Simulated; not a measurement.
# Band gap of Bi2Te3 (quintuple layer) from density functionals to GW

Which level of theory is worth its cost for the gap of Bi2Te3 (quintuple layer)?

Calculated with an electronic-structure code; density functionals, hybrids and G0W0, plane waves, PAW.

Report form: the programs' logs are mostly left out.

### 1. The starting structure

The cell holds 5 atoms: 3 Te and 2 Bi. Its edges and angles: a = 4.426 Å, b = 4.426 Å, c = 38.300 Å, α = 90.0°, β = 90.0°, γ = 120.0°. Vacuum lies along c.

The structure was relaxed with PBE. The runs that relaxed it are not among those shown. Spin-orbit coupling is left out unless a step names it. The Coulomb interaction is cut off across the vacuum.

### 2. PBE on the 6×6×1 mesh

Levels along a band path, at the cheap level, show where the edges lie and whether the meshes to come will hold them.

This step: DFT, PBE, plane waves, PAW; PAW set soft_1.

Input file input.yaml:

```yaml
crystal:
  lattice:
    - [4.4255494105, 0.0, 0.0]
    - [-2.2127747053, 3.8326382152, 0.0]
    - [0.0, 0.0, 38.3]
  atoms:
    - { symbol: Te, position: [0.0, 0.0, 0.5] }
    - { symbol: Bi, position: [0.3333333333, 0.6666666667, 0.5538264211] }
    - { symbol: Bi, position: [0.6666666667, 0.3333333333, 0.4461735789] }
    - { symbol: Te, position: [0.6666666667, 0.3333333333, 0.5988334388] }
    - { symbol: Te, position: [0.3333333333, 0.6666666667, 0.4011665612] }
  periodic: [true, true, false]
kpoints:
  mp_grid: { grid: [6, 6, 1] }
  band_path:
    path:
      - [0, 0, 0]
      - [0.5, 0, 0]
      - [0.3333333333333, 0.3333333333333, 0]
      - [0, 0, 0]
    npoints: 10
hamiltonian:
  xc: pbe
  pseudopotentials: { kind: paw, paw: { folder: soft_1 } }
scf:
  occupations: { method: fermi_dirac, width: 0.02 }
  n_extra_bands: 5
output:
  eigenvalues: true
  write_density: true
  write_potential: true
  elf: true
  volumetric_format: npy
```

Command:

```console
$ dft run input.yaml --threads 4 --pin off --max-ram 17510MiB --backend cpu --events-out ev --progress --plain --runs-dir out
```

Run time: 11 s. Hardware: 4 threads of Arm Neoverse V1, shared host; peak memory 1.1 GiB.

Numbers from this step:

* filled bands: 39
* gap: 0.9523 eV
* valence top at: k = (0.100, 0.100, 0.000)
* conduction bottom at: Γ
* least direct gap: 1.233 eV
* cell height: 38.3 Å
* thickness between outer atoms: 7.571 Å
* ionisation potential (top face): 5.438 eV
* electron affinity (top face): 4.486 eV

The gap is indirect, with the least direct gap 0.28 eV higher.

### 3. PBE+SOC on the 6×6×1 mesh

Spin-orbit coupling can split or shift the edges; a non-collinear run measures by how much.

This step: DFT, PBE with spin-orbit coupling, plane waves, PAW; PAW set soft_1.

Changes to input.yaml since step 2:

```diff
@@ -23,11 +23,10 @@
   xc: pbe
-  pseudopotentials: { kind: paw, paw: { folder: soft_1 } }
+  pseudopotentials: { kind: paw_fr, paw: { folder: soft_1 } }
 scf:
   occupations: { method: fermi_dirac, width: 0.02 }
-  n_extra_bands: 5
+  n_extra_bands: 10
+magnetization:
+  noncollinear: true
+  spin_orbit: true
 output:
   eigenvalues: true
-  write_density: true
-  write_potential: true
-  elf: true
-  volumetric_format: npy
```

It took 2.2 min on 4 threads; peak memory 3.5 GiB.

This step gave:

* filled bands: 78
* gap: 0.1977 eV
* valence top at: k = (0.200, 0.000, 0.000)
* conduction bottom at: Γ
* least direct gap: 0.3015 eV
* cell height: 38.3 Å
* thickness between outer atoms: 7.571 Å
* ionisation potential (top face): 5.282 eV
* electron affinity (top face): 5.085 eV

The gap by band count is 0.20 eV. The coupling has all but closed it or inverted the bands, so the difference from PBE may be no measure of the shift.

### 4. r2SCAN on the 6×6×1 mesh

r2SCAN sits between gradient functionals and hybrids in what it does to gaps, at little more than semilocal cost.

This step: DFT, r2SCAN, plane waves, PAW; PAW set soft_1.

Input file input.yaml:

```yaml
crystal:
  lattice:
    - [4.4255494105, 0.0, 0.0]
    - [-2.2127747053, 3.8326382152, 0.0]
    - [0.0, 0.0, 38.3]
  atoms:
    - { symbol: Te, position: [0.0, 0.0, 0.5] }
    - { symbol: Bi, position: [0.3333333333, 0.6666666667, 0.5538264211] }
    - { symbol: Bi, position: [0.6666666667, 0.3333333333, 0.4461735789] }
    - { symbol: Te, position: [0.6666666667, 0.3333333333, 0.5988334388] }
    - { symbol: Te, position: [0.3333333333, 0.6666666667, 0.4011665612] }
  periodic: [true, true, false]
kpoints:
  mp_grid: { grid: [6, 6, 1] }
  band_path:
    path:
      - [0.0, 0.0, 0.0]
      - [0.5, 0.0, 0.0]
      - [0.3333333333, 0.3333333333, 0.0]
      - [0.1, 0.1, 0.0]
    npoints: 1
hamiltonian:
  xc: r2scan
  pseudopotentials: { kind: paw, paw: { folder: soft_1 } }
scf:
  occupations: { method: fixed }
  n_extra_bands: 5
output:
  eigenvalues: true
  write_density: true
  write_potential: true
  elf: true
  volumetric_format: npy
```

The job ended after 15 s (4 threads; peak memory 2.4 GiB; 57 s of CPU time).

This step gave:

| Property | Result |
| --- | --- |
| gap | 1.256 eV |
| valence top at | k = (0.100, 0.100, 0.000) |
| conduction bottom at | Γ |
| least direct gap | 1.599 eV |
| ionisation potential (top face) | 5.678 eV |
| electron affinity (top face) | 4.422 eV |

The gap stands +0.30 eV against PBE.

### 5. HSE06 on the 3×3×1 mesh

The screened hybrid is the usual rung above semilocal functionals: a quarter of exact exchange, cut off beyond a few ångström.

This step: DFT, HSE06, plane waves, PAW; PAW set soft_1.

Changes to input.yaml since step 4:

```diff
@@ -13,3 +13,3 @@
 kpoints:
-  mp_grid: { grid: [6, 6, 1] }
+  mp_grid: { grid: [3, 3, 1] }
   band_path:
@@ -22,3 +22,3 @@
 hamiltonian:
-  xc: r2scan
+  xc: hse06
   pseudopotentials: { kind: paw, paw: { folder: soft_1 } }
@@ -27,2 +27,3 @@
   n_extra_bands: 5
+  convergence: { dr2_threshold: 1.0e-10 }
 output:
```

It took 1.9 min on 4 threads; peak memory 5.9 GiB.

Numbers from this step:

```
gap                             : 1.444 eV
valence top at                  : k = (0.100, 0.100, 0.000)
conduction bottom at            : Γ
least direct gap                : 1.826 eV
ionisation potential (top face) : 5.839 eV
electron affinity (top face)    : 4.395 eV
```

The gap stands +0.49 eV against PBE.

### 6. PBE0 on the 3×3×1 mesh

PBE0 keeps its quarter of exact exchange at all distances, which suits crystals with ε∞ near 4 best.

This step: DFT, PBE0, plane waves, PAW; PAW set soft_1.

Changes to input.yaml since step 5:

```diff
@@ -22,3 +22,3 @@
 hamiltonian:
-  xc: hse06
+  xc: pbe0
   pseudopotentials: { kind: paw, paw: { folder: soft_1 } }
@@ -27,8 +27,3 @@
   n_extra_bands: 5
-  convergence: { dr2_threshold: 1.0e-10 }
 output:
   eigenvalues: true
-  write_density: true
-  write_potential: true
-  elf: true
-  volumetric_format: npy
```

Elapsed: 1.8 min, on 4 threads; peak memory 5.9 GiB.

Numbers from this step:

* gap: 1.983 eV
* valence top at: k = (0.100, 0.100, 0.000)
* conduction bottom at: Γ
* least direct gap: 2.358 eV
* ionisation potential (top face): 6.075 eV
* electron affinity (top face): 4.092 eV

The gap stands +1.03 eV against PBE.

### 7. G0W0@PBE, 6×6×1 mesh, 773 empty bands, screening to 65 eV, PAW set soft_1 files

Now the one-shot GW correction: screening in the RPA, then the self-energy of the levels asked for. This step takes PAW set soft_1 files.

This step: G0W0 on PBE, plane waves, PAW; PAW set soft_1.

Changes to input.yaml since step 6:

```diff
@@ -13,12 +13,5 @@
 kpoints:
-  mp_grid: { grid: [3, 3, 1] }
-  band_path:
-    path:
-      - [0.0, 0.0, 0.0]
-      - [0.5, 0.0, 0.0]
-      - [0.3333333333, 0.3333333333, 0.0]
-      - [0.1, 0.1, 0.0]
-    npoints: 1
+  mp_grid: { grid: [6, 6, 1] }
 hamiltonian:
-  xc: pbe0
+  xc: pbe
   pseudopotentials: { kind: paw, paw: { folder: soft_1 } }
@@ -26,4 +19,8 @@
   occupations: { method: fixed }
-  n_extra_bands: 5
-output:
-  eigenvalues: true
+  convergence: { dr2_threshold: 1.0e-10 }
+gw:
+  n_empty_bands: 773
+  ecut_chi: 65.0
+  qp_bands: [v2, c2]
+  qp_kpoints: band_edges
+  screening: { model: contour_deformation }
```

Wall time 16 min (4 threads); peak memory 7.9 GiB.

Numbers from this step:

```
bands summed                                 : 812
plane waves in the screening matrix          : 741
G0W0 gap on the mesh                         : 1.414 eV
k of the valence top                         : 0, 0.1667, 0
k of the conduction bottom                   : 0, 0, 0
starting gap on the mesh                     : 0.9921 eV
least direct G0W0 gap on the computed points : 1.709 eV
```

The gap on the mesh goes from 0.99 eV to 1.41 eV, a correction of +0.42 eV. Between the two edge states, bare exchange in place of the xc potential would open the gap by 4.30 eV, and correlation takes back 3.88 eV. The start differs from the 0.95 eV found before because this mesh misses an edge.

### 8. All levels together

Times are wall times on 4 threads of Arm Neoverse V1, shared host, good to a factor of about two. G0W0 rows are gaps on the mesh, lowered by the amount that the mesh misses the start's edges, a rough step that assumes the same correction there, and left as they are where G0W0 moved an edge. Each GW time includes its own self-consistent start, and the row with a band path holds that path's cost.

```
   level   mesh  empty bands, cutoff  gap (eV)  least direct gap (eV)     time
     PBE  6×6×1                    -      0.95                   1.23     11 s
 PBE+SOC  6×6×1                    -      0.20                   0.30  2.2 min
  r2SCAN  6×6×1                    -      1.26                   1.60     15 s
   HSE06  3×3×1                    -      1.44                   1.83  1.9 min
    PBE0  3×3×1                    -      1.98                   2.36  1.8 min
G0W0@PBE  6×6×1           773, 65 eV      1.37                      -   16 min
```

### 9. Summary of results

```json
{
 "PBE": "0.95 eV",
 "PBE+SOC": "0.20 eV",
 "r2SCAN": "1.26 eV",
 "HSE06": "1.44 eV",
 "PBE0": "1.98 eV",
 "G0W0@PBE": "1.37 eV (812 bands)",
 "how G0W0 is read": "gap on the mesh, lowered by the amount that the mesh misses the start's edges, a rough step that assumes the same correction there",
 "known limits": "not at the basis limit; coarse mesh for a sheet; no spin-orbit coupling"
}
```

What this shows: The lowest rung within 0.25 eV of G0W0@PBE is r2SCAN (1.26 eV). Of the functionals, HSE06 lies nearest G0W0@PBE (+0.07 eV), at 0.12 times its time. PBE0 lies 0.54 eV above HSE06, from the long-range exchange that HSE06 screens away. Spin-orbit coupling changes the PBE gap by −0.75 eV; only rows marked SOC hold it. Bands and cutoff are finite, so the gap is not at the basis limit. The miss can reach some tenths of an eV and take either sign; the mesh is an error of its own. Where an edge is built on 6p states of lead, bismuth or thallium, scalar-relativistic gaps usually stand too wide, by a few tenths to over one eV. The mesh in the plane is coarse for a sheet; gap and any exciton binding can still move on denser ones.

[Paths, hosts, dates, memory and timing lines, banners, echoed tables and standing remarks are left out of the program output.]

[Logs are printed without paths, hosts, clocks, repeated set-up lines and the standing remarks that a program may print on its own settings, such as how far it seeks lower states.]

[Runs of the session that timed out or met a known fault of the program may be left out.]

[Cells called generated may have been cut or substituted from an entry of the Crystallography Open Database or the Materials Project.]

[Hosts, paths, dates, database ids (printed as entryN), source tags and the programs' standing remarks are cut or masked in the printed files.]
